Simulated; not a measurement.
**Slab bands of 1 layer of Li on Ag(111)**

Aim: the slab bands of 1 layer of Li on Ag(111), with their weight on the outer layers.

Main program and level: unnamed code; plane-wave DFT, LDA, built-in PAW, in the first sound run; inputs show where later runs differ.

### 1. Starting point

The cell holds 9 atoms: 8 Ag and 1 Li. Cell: a = 2.892 Å, b = 2.892 Å, c = 36.891 Å, α = 90.0°, β = 90.0°, γ = 60.0°. Vacuum lies along c.

### 2. Relaxing the slab

The structure is relaxed first, because levels and dipoles at a surface follow the positions of the outer atoms.

Input file input.yaml:

```yaml
crystal:
  lattice:
    - [2.8920667351, 0.0, 0.0]
    - [1.4460333675, 2.504603262, 0.0]
    - [0.0, 0.0, 36.8909008079]
  atoms:
    - { symbol: Ag, position: [0.3333333333, 0.3333333333, 0.2439625979] }
    - { symbol: Ag, position: [0.6666666667, 0.6666666667, 0.3079719484] }
    - { symbol: Ag, position: [0.0, 0.0, 0.371981299] }
    - { symbol: Ag, position: [0.3333333333, 0.3333333333, 0.4359906495] }
    - { symbol: Ag, position: [0.6666666667, 0.6666666667, 0.5] }
    - { symbol: Ag, position: [0.0, 0.0, 0.5640093505] }
    - { symbol: Ag, position: [0.3333333333, 0.3333333333, 0.628018701] }
    - { symbol: Ag, position: [0.6666666667, 0.6666666667, 0.6920280516] }
    - { symbol: Li, position: [0.0, 0.0, 0.7560374021] }
kpoints:
  mp_grid: { grid: [18, 18, 1] }
hamiltonian:
  xc: lda
scf:
  occupations: { method: fermi_dirac, width: 0.1 }
  convergence: { dr2_threshold: 1.0e-08 }
efield:
  axis: 3
  dipole_correction: true
  ramp_position: 0.97
  ramp_width: 0.06
relax:
  f_tol: 0.01
  max_steps: 60
  constraints: [{ sites: [2, 3, 4, 5] }]
output:
  write_potential: true
  write_density: true
  volumetric_format: npy
```

Launch:

```sh
dft run input.yaml --threads 4 --pin off --max-ram 12288MiB --backend cpu --events-out ev --progress --plain --runs-dir out
```

Numbers of over 12 decimals in the logs are rounded to 6 here.

Output:

```text
Engine: dft, aarch64-unknown-linux-gnu
Pseudopotentials: kind: paw
Pseudopotential: Ag, paw, valence charge 19, recommended cutoff 420 eV (normal), Ag.paw
Pseudopotential: Li, paw, valence charge 3, recommended cutoff 420 eV (normal), Li.paw
Functional definition: SPW92
  exchange = slater_x
  correlation = pw_c
Crystal: 9 atoms, lattice volume = 267.218 Å³
Basis set: ecut = 420 eV, 5211 PW (Γ)
Bands: 93, of which v1, the nominal top of the filled ones, is band 78 counted from 1 (77 counted from 0)
Symmetry: 6 space group operations
Space group: P3m1 (ITA 156), of the structure as read, at distance tolerance 6.4e-5 Å
k-points: 37 of 324 (time reversal used)
Non-local potential: Ag, projectors of the file, l = 0: 3, l = 1: 2, l = 2: 2, l = 3: 1
Non-local potential: Li, projectors of the file, l = 0: 3, l = 1: 2, l = 2: 1
PAW form: soft (Blöchl's): semilocal exchange-correlation on the pseudo side does not see the compensation charge
PAW frozen core: Ag, regenerated for the run's functional, and the local potential with it (the file was generated under x = pbe(κ = 0.804, μ = 0.219515), c = pbe(β = 0.066725))
PAW one-centre angular grid: Ag, 590 points (default); XC on 64 Gauss nodes
PAW one-centre angular grid: Li, 110 points (default); XC on 64 Gauss nodes
Initial density: superposition of atomic densities (neutral atoms: chi_scale 0, normalization atom), corrected by the library's trained network
Initial wavefunctions: pseudopotential atomic-orbital guess
Functional: x = slater, c = lda
SCF iter   1: F=—  HF=-59866.041431 eV  |F-HF|=—  |Δ(HF+E_count)|=         —  Δρ=9.88e-3  dr2=6.64e-1  ethr=1.77e-3  p=0.036 e·Å  D=2.41e-2 V/Å  ΔV_dip=-0.89 eV  dr2_dipole=4.28e-1  V_vac-E_F(+/−)=3.82/4.70 eV  ⟨swp⟩=6.8  Hψ=13244  notcnv=0  defer=104
efield: sawtooth ramp at fractional position 0.9700 (set: `efield.ramp_position`, or a place that a band, a saddle search or an elastic batch's reference lends), width 0.0600; the density the first Hamiltonian is built on has a dipole p = 0.036 e·Å; the dipole correction subtracts the counter field D = 2.41e-2 V/Å, which shifts the + side's vacuum level by -0.89 eV against the − side's; the planar-averaged density in the ramp window peaks in size at 2.6e-5 e/Å³
preconditioner: auto → LDOS  [metal: Δε(μ)=0.006 eV  Ē_g=9.162 eV  σ=0.100 eV  W_gap=0.02  n_scr=28 (ndim 8)  ℏωp=21.4 eV  f_vac=0.417  D(μ)=2.96/eV (n_scr^D=16)  β→1.0]
SCF iter   2: F=—  HF=-59866.120721 eV  |F-HF|=—  |Δ(HF+E_count)|=   7.93e-2  Δρ=1.52e-2  dr2=5.09e-1  ethr=4.29e-4  p=0.044 e·Å  D=3.00e-2 V/Å  ΔV_dip=-1.11 eV  dr2_dipole=8.80e-3  V_vac-E_F(+/−)=3.78/4.89 eV  ⟨swp⟩=2.2  Hψ=6766  notcnv=0  defer=178
SCF iter   3: F=—  HF=-59865.978757 eV  |F-HF|=—  |Δ(HF+E_count)|=   1.42e-1  Δρ=3.95e-3  dr2=4.45e-2  ethr=3.28e-4  p=0.043 e·Å  D=2.89e-2 V/Å  ΔV_dip=-1.07 eV  dr2_dipole=1.09e-2  V_vac-E_F(+/−)=3.79/4.85 eV  ⟨swp⟩=2.0  Hψ=5234  notcnv=0  defer=178
SCF iter   4: F=—  HF=-59865.967874 eV  |F-HF|=—  |Δ(HF+E_count)|=   1.09e-2  Δρ=3.50e-4  dr2=4.18e-4  ethr=2.87e-5  p=0.042 e·Å  D=2.86e-2 V/Å  ΔV_dip=-1.06 eV  dr2_dipole=2.61e-5  V_vac-E_F(+/−)=3.80/4.85 eV  ⟨swp⟩=2.4  Hψ=6076  notcnv=0  defer=178
SCF iter   5: F=—  HF=-59865.967794 eV  |F-HF|=—  |Δ(HF+E_count)|=   7.93e-5  Δρ=1.40e-4  dr2=7.52e-5  ethr=2.70e-7  p=0.042 e·Å  D=2.85e-2 V/Å  ΔV_dip=-1.05 eV  dr2_dipole=4.09e-6  V_vac-E_F(+/−)=3.80/4.85 eV  ⟨swp⟩=2.2  Hψ=5871  notcnv=0  defer=178
SCF iter   6: F=—  HF=-59865.967758 eV  |F-HF|=—  |Δ(HF+E_count)|=   3.65e-5  Δρ=4.55e-5  dr2=8.27e-6  ethr=4.85e-8  p=0.042 e·Å  D=2.83e-2 V/Å  ΔV_dip=-1.04 eV  dr2_dipole=1.18e-7  V_vac-E_F(+/−)=3.81/4.85 eV  ⟨swp⟩=2.1  Hψ=5863  notcnv=0  defer=178
SCF iter   7: F=—  HF=-59865.967666 eV  |F-HF|=—  |Δ(HF+E_count)|=   9.21e-5  Δρ=2.13e-5  dr2=2.04e-6  ethr=5.33e-9  p=0.042 e·Å  D=2.81e-2 V/Å  ΔV_dip=-1.04 eV  dr2_dipole=5.68e-8  V_vac-E_F(+/−)=3.82/4.85 eV  ⟨swp⟩=2.0  Hψ=5477  notcnv=0  defer=178
SCF iter   8: F=—  HF=-59865.967665 eV  |F-HF|=—  |Δ(HF+E_count)|=   3.10e-7  Δρ=8.71e-6  dr2=3.78e-7  ethr=1.31e-9  p=0.041 e·Å  D=2.80e-2 V/Å  ΔV_dip=-1.03 eV  dr2_dipole=2.14e-8  V_vac-E_F(+/−)=3.82/4.85 eV  ⟨swp⟩=2.0  Hψ=4909  notcnv=0  defer=178
SCF iter   9: F=—  HF=-59865.967665 eV  |F-HF|=—  |Δ(HF+E_count)|=   1.77e-8  Δρ=3.56e-6  dr2=7.91e-8  ethr=2.44e-10  p=0.041 e·Å  D=2.80e-2 V/Å  ΔV_dip=-1.03 eV  dr2_dipole=6.34e-9  V_vac-E_F(+/−)=3.82/4.85 eV  ⟨swp⟩=2.0  Hψ=4922  notcnv=0  defer=178
SCF iter  10: F=—  HF=-59865.967665 eV  |F-HF|=—  |Δ(HF+E_count)|=   2.77e-9  Δρ=1.04e-6  dr2=1.14e-8  ethr=5.10e-11  p=0.041 e·Å  D=2.80e-2 V/Å  ΔV_dip=-1.03 eV  dr2_dipole=1.67e-9  V_vac-E_F(+/−)=3.82/4.85 eV  ⟨swp⟩=2.0  Hψ=4894  notcnv=0  defer=178
SCF iter  11: F=-59865.967665 eV  HF=-59865.967665 eV  |F-HF|=2.10e-9  |Δ(HF+E_count)|=   2.01e-9  Δρ=7.32e-7  dr2=2.49e-9  ethr=6.45e-12  p=0.041 e·Å  D=2.80e-2 V/Å  ΔV_dip=-1.03 eV  dr2_dipole=3.97e-10  V_vac-E_F(+/−)=3.82/4.85 eV  ⟨swp⟩=8.1  Hψ=19807  notcnv=0
SCF 1 converged in 11 iterations: F = -59865.967665 eV  dr2 = 2.49e-9
  greatest PAW one-centre occupation: 1.002 electrons in one spin orbital (limit 2), on the Ag atom at site 7 (counted from 0), in its partial waves of l = 0
relax step   1: F+E_penalty+E_count = -59865.96766546 eV  Δ(F+E_penalty+E_count) = +0.000e0 eV  max|allowed force component| = 4.850e-1 eV/Å  Δτ_max = 0.0000 Å  (11 SCF iters, accepted)
Initial density: handed on by an earlier stage of this run
Initial wavefunctions: those handed on with the density
iter 1 solved again at ethr=9.27e-5 eV; its pass at ethr=3.10e-3 eV (dr2=1.44e-1 eV) is discarded
SCF iter   1: F=—  HF=-59866.110497 eV  |F-HF|=—  |Δ(HF+E_count)|=         —  Δρ=4.00e-3  dr2=1.20e-1  ethr=9.27e-5  p=0.041 e·Å  D=2.80e-2 V/Å  ΔV_dip=-1.03 eV  dr2_dipole=2.64e-4  V_vac-E_F(+/−)=3.81/4.84 eV  ⟨swp⟩=1.9  Hψ=11379  notcnv=0  defer=165
efield: sawtooth ramp at fractional position 0.9700 (set: `efield.ramp_position`, or a place that a band, a saddle search or an elastic batch's reference lends), width 0.0600; the density the first Hamiltonian is built on has a dipole p = 0.041 e·Å; the dipole correction subtracts the counter field D = 2.80e-2 V/Å, which shifts the + side's vacuum level by -1.03 eV against the − side's; the planar-averaged density in the ramp window peaks in size at 1.1e-6 e/Å³
preconditioner: auto → LDOS  [metal: Δε(μ)=0.048 eV  Ē_g=9.331 eV  σ=0.100 eV  W_gap=0.12  n_scr=28 (ndim 8)  ℏωp=21.4 eV  f_vac=0.424  D(μ)=2.68/eV (n_scr^D=14)  β→1.0]
[...]
SCF iter   9: F=—  HF=-59866.134732 eV  |F-HF|=—  |Δ(HF+E_count)|=   1.01e-8  Δρ=2.69e-6  dr2=3.10e-8  ethr=1.30e-10  p=0.047 e·Å  D=3.22e-2 V/Å  ΔV_dip=-1.19 eV  dr2_dipole=4.65e-10  V_vac-E_F(+/−)=3.60/4.79 eV  ⟨swp⟩=2.1  Hψ=4863  notcnv=0  defer=168
SCF iter  10: F=-59866.134732 eV  HF=-59866.134732 eV  |F-HF|=1.36e-9  |Δ(HF+E_count)|=   5.74e-9  Δρ=9.78e-7  dr2=3.01e-9  ethr=6.45e-12  p=0.047 e·Å  D=3.22e-2 V/Å  ΔV_dip=-1.19 eV  dr2_dipole=2.38e-10  V_vac-E_F(+/−)=3.60/4.79 eV  ⟨swp⟩=8.8  Hψ=20291  notcnv=0
SCF 3 converged in 10 iterations: F = -59866.134732 eV  dr2 = 3.01e-9
relax step   3: F+E_penalty+E_count = -59866.13473199 eV  Δ(F+E_penalty+E_count) = -5.062e-2 eV  max|allowed force component| = 7.842e-2 eV/Å  Δτ_max = 0.1949 Å  (10 SCF iters, accepted)
[...]
relax step   4: F+E_penalty+E_count = -59866.14496784 eV  Δ(F+E_penalty+E_count) = -1.024e-2 eV  max|allowed force component| = 1.749e-2 eV/Å  Δτ_max = 0.1365 Å  (10 SCF iters, accepted)
SCF iter   1: F=—  HF=-59866.145449 eV  |F-HF|=—  |Δ(HF+E_count)|=         —  Δρ=3.99e-4  dr2=9.25e-4  ethr=7.75e-6  p=0.048 e·Å  D=3.28e-2 V/Å  ΔV_dip=-1.21 eV  dr2_dipole=3.40e-4  V_vac-E_F(+/−)=3.57/4.78 eV  ⟨swp⟩=2.9  Hψ=7254  notcnv=0  defer=174
efield: sawtooth ramp at fractional position 0.9700 (set: `efield.ramp_position`, or a place that a band, a saddle search or an elastic batch's reference lends), width 0.0600; the density the first Hamiltonian is built on has a dipole p = 0.048 e·Å; the dipole correction subtracts the counter field D = 3.28e-2 V/Å, which shifts the + side's vacuum level by -1.21 eV against the − side's; the planar-averaged density in the ramp window peaks in size at 6.1e-7 e/Å³
preconditioner: auto → LDOS  [metal: Δε(μ)=0.064 eV  Ē_g=9.397 eV  σ=0.100 eV  W_gap=0.16  n_scr=28 (ndim 8)  ℏωp=21.4 eV  f_vac=0.439  D(μ)=2.60/eV (n_scr^D=14)  β→1.0]
SCF iter   2: F=—  HF=-59866.145358 eV  |F-HF|=—  |Δ(HF+E_count)|=   9.03e-5  Δρ=3.11e-4  dr2=1.02e-3  ethr=5.97e-7  p=0.048 e·Å  D=3.26e-2 V/Å  ΔV_dip=-1.20 eV  dr2_dipole=2.58e-4  V_vac-E_F(+/−)=3.58/4.78 eV  ⟨swp⟩=2.1  Hψ=6549  notcnv=0  defer=173
SCF iter   3: F=—  HF=-59866.145237 eV  |F-HF|=—  |Δ(HF+E_count)|=   1.21e-4  Δρ=8.15e-5  dr2=4.04e-5  ethr=5.97e-7  p=0.048 e·Å  D=3.27e-2 V/Å  ΔV_dip=-1.21 eV  dr2_dipole=8.53e-6  V_vac-E_F(+/−)=3.58/4.78 eV  ⟨swp⟩=2.0  Hψ=5804  notcnv=0  defer=173
SCF iter   4: F=—  HF=-59866.145268 eV  |F-HF|=—  |Δ(HF+E_count)|=   3.12e-5  Δρ=8.63e-5  dr2=2.65e-5  ethr=2.61e-8  p=0.048 e·Å  D=3.27e-2 V/Å  ΔV_dip=-1.21 eV  dr2_dipole=3.53e-7  V_vac-E_F(+/−)=3.58/4.78 eV  ⟨swp⟩=3.0  Hψ=7254  notcnv=0  defer=173
SCF iter   5: F=—  HF=-59866.145267 eV  |F-HF|=—  |Δ(HF+E_count)|=   1.31e-6  Δρ=2.25e-5  dr2=2.50e-6  ethr=1.71e-8  p=0.048 e·Å  D=3.28e-2 V/Å  ΔV_dip=-1.21 eV  dr2_dipole=8.99e-9  V_vac-E_F(+/−)=3.57/4.78 eV  ⟨swp⟩=2.2  Hψ=5647  notcnv=0  defer=173
SCF iter   6: F=—  HF=-59866.145115 eV  |F-HF|=—  |Δ(HF+E_count)|=   1.51e-4  Δρ=7.91e-6  dr2=2.43e-7  ethr=1.61e-9  p=0.048 e·Å  D=3.28e-2 V/Å  ΔV_dip=-1.21 eV  dr2_dipole=2.39e-9  V_vac-E_F(+/−)=3.57/4.78 eV  ⟨swp⟩=2.2  Hψ=5213  notcnv=0  defer=173
SCF iter   7: F=—  HF=-59866.145115 eV  |F-HF|=—  |Δ(HF+E_count)|=   4.71e-8  Δρ=2.00e-6  dr2=3.50e-8  ethr=1.57e-10  p=0.048 e·Å  D=3.28e-2 V/Å  ΔV_dip=-1.21 eV  dr2_dipole=9.76e-10  V_vac-E_F(+/−)=3.57/4.78 eV  ⟨swp⟩=2.0  Hψ=6016  notcnv=0  defer=173
SCF iter   8: F=-59866.145115 eV  HF=-59866.145115 eV  |F-HF|=1.72e-9  |Δ(HF+E_count)|=   4.52e-9  Δρ=7.04e-7  dr2=2.83e-9  ethr=6.45e-12  p=0.048 e·Å  D=3.28e-2 V/Å  ΔV_dip=-1.21 eV  dr2_dipole=2.89e-11  V_vac-E_F(+/−)=3.57/4.78 eV  ⟨swp⟩=9.0  Hψ=21170  notcnv=0
SCF 5 converged in 8 iterations: F = -59866.145115 eV  dr2 = 2.83e-9
relax step   5: F+E_penalty+E_count = -59866.14511541 eV  Δ(F+E_penalty+E_count) = -1.476e-4 eV  max|allowed force component| = 8.411e-4 eV/Å  Δτ_max = 0.0115 Å  (8 SCF iters, accepted)
NSCF: frozen V_eff on 37 k-points
the band table was solved once a step of the walk had ended and its energy, with any forces and stress, was formed, with the checks that follow a solve (16573 applications of the Hamiltonian). They found nothing against the state; the energy, forces and stress were not computed again (output.eigenvalues in the input reference)
WARN: The output density's exchange-correlation potential varies sharply where the density is thin. Do not read a vacuum level from v_tot or v_xc, or from such a field of the output density. On a cell that repeats whose density bears no net charge and no dipole along the vacuum's axis use v_es (v_loc + v_h of the components); under efield.dipole_correction with no amplitude use v_es + v_field, which holds any externa [...]
SCF converged after 8 iterations
Free energy (F): -59866.145115 eV
Harris-Foulkes:  -59866.145115 eV  (|F-HF|=1.72e-9)
Internal energy: -59866.059100 eV  (E = F + TS)
E sigma→0 (E₀):  -59866.102108 eV
Entropy (-TS):   -0.086015 eV (-9.557 meV/atom)
Fermi energy:    7.056981 eV
Dipole field:    D = 0.032802 V/Å  (p = 0.048441 e·Å, saw-weighted, corrected)
Work function:   Φ+ = 3.5724 eV   Φ− = 4.7825 eV
Levels:          The Fermi level and band energies are counted from a zero that moves with the ramp; work functions are not
--- Per-component energies (eV) ---
  E_band       = -3510.692269
  E_kinetic    = 4242.985463
  E_local      = -458980.103326  (includes V_loc(G=0)·N_el)
  E_nonlocal   = 657.788618
  E_hartree    = 227885.278195
  E_xc         = -1480.470594
  E_vxc        = -1891.203217  (∫ρ·V_xc dr)
  E_paw        = -30179.985464  (= ΣΔE_a)
  E_vpaw       = -3315.691616  (= ΣTr[D̂ρ^β])
  E_aug_tail   = 0.002131  (compensation charges beyond the density's cutoff)
  E_efield     = 0.000794  (sawtooth field / dipole correction)
  E_vefield    = 4.969281  (∫n·V_field dr)
  E_ewald      = 197982.646622
  E_core_change = 5.798460  (= ΣΔE_core)
  E_smearing   = -0.086015  (= −TS)
  E_closure    = 0.000000  (closes the sum)
  Σ components = -59866.145115   (vs F -59866.145115, Δ=0.00e0)
--- Forces (eV/Å), atoms counted from 1 ---
  atom   1  Ag     0.00000000    -0.00000000     0.00009025
  atom   2  Ag    -0.00000000     0.00000000     0.00000988
  atom   3  Ag     0.00000000    -0.00000000     0.34189083
  atom   4  Ag     0.00000000    -0.00000000     0.00511989
  atom   5  Ag     0.00000000     0.00000000    -0.00536631
  atom   6  Ag    -0.00000000     0.00000000    -0.34271177
  atom   7  Ag    -0.00000000     0.00000000    -0.00018228
  atom   8  Ag    -0.00000000     0.00000000     0.00015622
  atom   9  Li     0.00000000     0.00000000     0.00084111
  max |Σ_I F_I| component: 1.52e-4 eV/Å
--- Band table (eV; the first three rows and the last of 37) ---
  k-point 0: bands = [... 74 lower, 3.7571, 3.9969, 3.9969, 4.1375, 4.1375, 4.7410, 5.7320, 6.8268, ... 11 higher]
  k-point 1: bands = [... 74 lower, 3.7617, 3.9453, 4.0013, 4.1420, 4.1867, 5.0049, 5.9421, 6.9573, ... 11 higher]
  k-point 2: bands = [... 74 lower, 3.7736, 3.9821, 4.0133, 4.1545, 4.6194, 5.4926, 6.3889, 7.3240, ... 11 higher]
  k-point 36: bands = [... 74 lower, 9.4137, 10.1240, 10.1358, 10.1458, 10.3477, 10.3552, 10.3941, 10.6945, ... 11 higher]
--- Relaxed structure (5 steps of the walk, 5 accepted, 0 SCFs on fresh bases) ---
  F+E_penalty+E_count = -59866.14511541 eV   max|allowed force component| = 8.411e-4 eV/Å
  atoms:
    - { symbol: Ag, position: [0.333333, 0.333333, 0.250265] }
    - { symbol: Ag, position: [0.666667, 0.666667, 0.311033] }
    - { symbol: Ag, position: [0.0, 0.0, 0.371981] }
    - { symbol: Ag, position: [0.333333, 0.333333, 0.435991] }
    - { symbol: Ag, position: [0.666667, 0.666667, 0.500000] }
    - { symbol: Ag, position: [0.0, 0.0, 0.564009] }
    - { symbol: Ag, position: [0.333333, 0.333333, 0.625210] }
    - { symbol: Ag, position: [0.666667, 0.666667, 0.687227] }
    - { symbol: Li, position: [-1.6984820336365975e-17, 2.0789576992872198e-17, 0.742077] }
```

Elapsed: 2.1 min, on 4 threads of Arm Neoverse V1, shared host; peak memory 1.1 GiB.

The steps of the relaxation:

| step | energy less that of the first step (eV) | largest force component (eV/Å) |
| --- | --- | --- |
| 1 | 0.0000 | 0.4850 |
| 2 | -0.1164 | 0.2805 |
| 3 | -0.1671 | 0.0784 |
| 4 | -0.1773 | 0.0175 |
| 5 | -0.1775 | 0.0008 |

The run keeps the 6 symmetry operations that it works with, so distortions that break them were not tested.

The atoms that moved most (Å):

| atom | dx | dy | dz | length |
| --- | --- | --- | --- | --- |
| Li9 | 0.000 | 0.000 | -0.515 | 0.515 |
| Ag1 | 0.000 | 0.000 | 0.233 | 0.233 |
| Ag8 | 0.000 | 0.000 | -0.177 | 0.177 |
| Ag2 | 0.000 | 0.000 | 0.113 | 0.113 |
| Ag7 | 0.000 | 0.000 | -0.104 | 0.104 |

This step gave:

- energy at zero smearing: -59866.1021 eV
- work function, upper face: 3.572 eV
- work function, lower face: 4.782 eV
- dipole along the normal: 0.04844 e·Å
- step between the vacuum levels: -1.210 eV

The relaxation took 5 steps and lowered the energy by 0.18 eV; the largest force on the free atoms ends at 8.4e-4 eV/Å.

The work function of the upper face is 3.57 eV.

[end of part 1 of 3]

[Logs are printed without paths, hosts, clocks, repeated set-up lines and the standing remarks that a program may print on its own settings, such as how far it seeks lower states.]

[Hosts, paths, dates, database ids (printed as entryN), source tags and the programs' standing remarks are cut or masked in the printed files.]

[Maps of the electrostatic potential energy from the program leave out the sawtooth potential of an applied field or a dipole correction, so their vacuum need not be flat; planar profiles and work functions include it.]
